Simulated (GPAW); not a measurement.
# Calculated records

### Screening of a field by ZrSi2N4 monolayer

The cell holds 7 atoms: 4 N, 2 Si and 1 Zr. Its edges and angles: a = 3.012 Å, b = 3.012 Å, c = 25.039 Å, α = 90.0°, β = 90.0°, γ = 120.0°. Vacuum lies along c.

```yaml
method: GPAW, PAW setups; slab in vacuum (and 2 further levels or steps)
program: GPAW 26.7.0
settings_of_one_run: mode pw, cutoff 500 eV, PBE, k mesh (12, 12), fermi-dirac smearing, smearing width 0.05 eV, nbands 200, dipole on, probe 6.8 Å, vac 9 Å
cost: 9 runs, 42 min in all on 1 thread of Arm Neoverse V2, shared host (the runs of this entry)
notes: The layer’s cell and atoms come from the relaxation; spin-orbit coupling and temperature are left out.
work_function_upper_and_lower_face_fermi_level_placed_in_the_gap_by_the_smearing: 5.701 and 5.709 eV
ionisation_energy_from_the_upper_face_highest_filled_level_on_the_mesh: 6.26 eV
electron_affinity_from_the_upper_face_lowest_empty_kohn_sham_level_on_the_mesh: 5.01 eV
dipole_along_the_normal: 3.3e-4 e Å
induced_dipole_per_field: 0.352 e Å per V/Å
out_of_plane_polarisability_per_area_alpha_eps_0_a: 8.10 Å
```

The field induces 0.352 e Å per V/Å, a polarisable thickness α/(ε0 A) of 8.10 Å beside 7.04 Å between the outermost nuclei. A perfect conductor would give the distance between its two image planes; a dielectric of thickness t gives t(1 - 1/ε). The levels nearest the Fermi level on the mesh lie 1.25 eV apart, so the slab is gapped there: the smearing puts the Fermi level inside the gap, and from either face the ionisation energy is the work function plus 0.56 eV. Both are Kohn-Sham levels on the mesh, and semilocal gaps are too small, so the affinity tends to come out too large and the ionisation energy too small.

[Logs are printed without paths, hosts, clocks, repeated set-up lines and the standing remarks that a program may print on its own settings, such as how far it seeks lower states.]

[Hosts, paths, dates, database ids (printed as entryN), source tags and the programs' standing remarks are cut or masked in the printed files.]
